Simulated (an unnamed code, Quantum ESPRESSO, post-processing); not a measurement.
Records of electronic-structure calculations. Some values are withheld and marked by numbers in brackets.

```
! title: Ballistic transmission: B chain with one P atom in line
! method: plane-wave DFT, PBEsol, GBRV ultrasoft pseudopotentials (and 3 further levels or steps)
! program: Quantum ESPRESSO 7.5, the unnamed code and post-processing
! settings of one run: cutoff 34 Ry, smearing, Marzari-Vanderbilt smearing, smearing width 0.01 Ry, SCF threshold 1.00e-7 Ry, gbrv-pbesol-1.5 potentials, 1×1×3 k-mesh, mpi ranks 2, pools 1, omp threads 1
! notes: The geometry is as built, not relaxed, and the leads are short.
! conductance from T at the Fermi level, a cell (G₀ = 2e²/h): 1.94 G₀
! lead channels per spin: [1]
! the same conductance by the unnamed code: 1.94 G₀
CELL_PARAMETERS angstrom
7.50000 0.00000 0.00000
0.00000 7.50000 0.00000
0.00000 0.00000 20.61300
ATOMIC_POSITIONS crystal
B 0.50000 0.50000 0.00000
B 0.50000 0.50000 0.07520
B 0.50000 0.50000 0.15039
B 0.50000 0.50000 0.22559
B 0.50000 0.50000 0.30078
B 0.50000 0.50000 0.37598
P 0.50000 0.50000 0.46240
B 0.50000 0.50000 0.54883
B 0.50000 0.50000 0.62402
B 0.50000 0.50000 0.69922
B 0.50000 0.50000 0.77441
B 0.50000 0.50000 0.84961
B 0.50000 0.50000 0.92480
```

Fill in the bracketed values.

[1] lead channels per spin (B chain with one P atom in line): 2.00. Over -2 to 2 eV, T lies between 0 and 2.0 per spin.

Wall times in the study that this comes from, which may hold more runs than are used here (PBEsol, B12P, 13 atoms), on shared hosts:

| program | run | k-mesh | cutoff | hardware | wall time |
| --- | --- | --- | --- | --- | --- |
| unnamed code | SCF and transmission | 1×1×4 | 420 eV | 2 threads of Arm Neoverse V1 | 26 s |

Each time is that of one step. Some steps read the files of earlier runs, which need not all be listed here.

[Logs are printed without paths, hosts, clocks, repeated set-up lines and the standing remarks that a program may print on its own settings, such as how far it seeks lower states.]

[Hosts, paths, dates, database ids (printed as entryN), source tags and the programs' standing remarks are cut or masked in the printed files.]

[Maps of the electrostatic potential energy from the unnamed code leave out the sawtooth potential of an applied field or a dipole correction, so their vacuum need not be flat; planar profiles and work functions include it.]
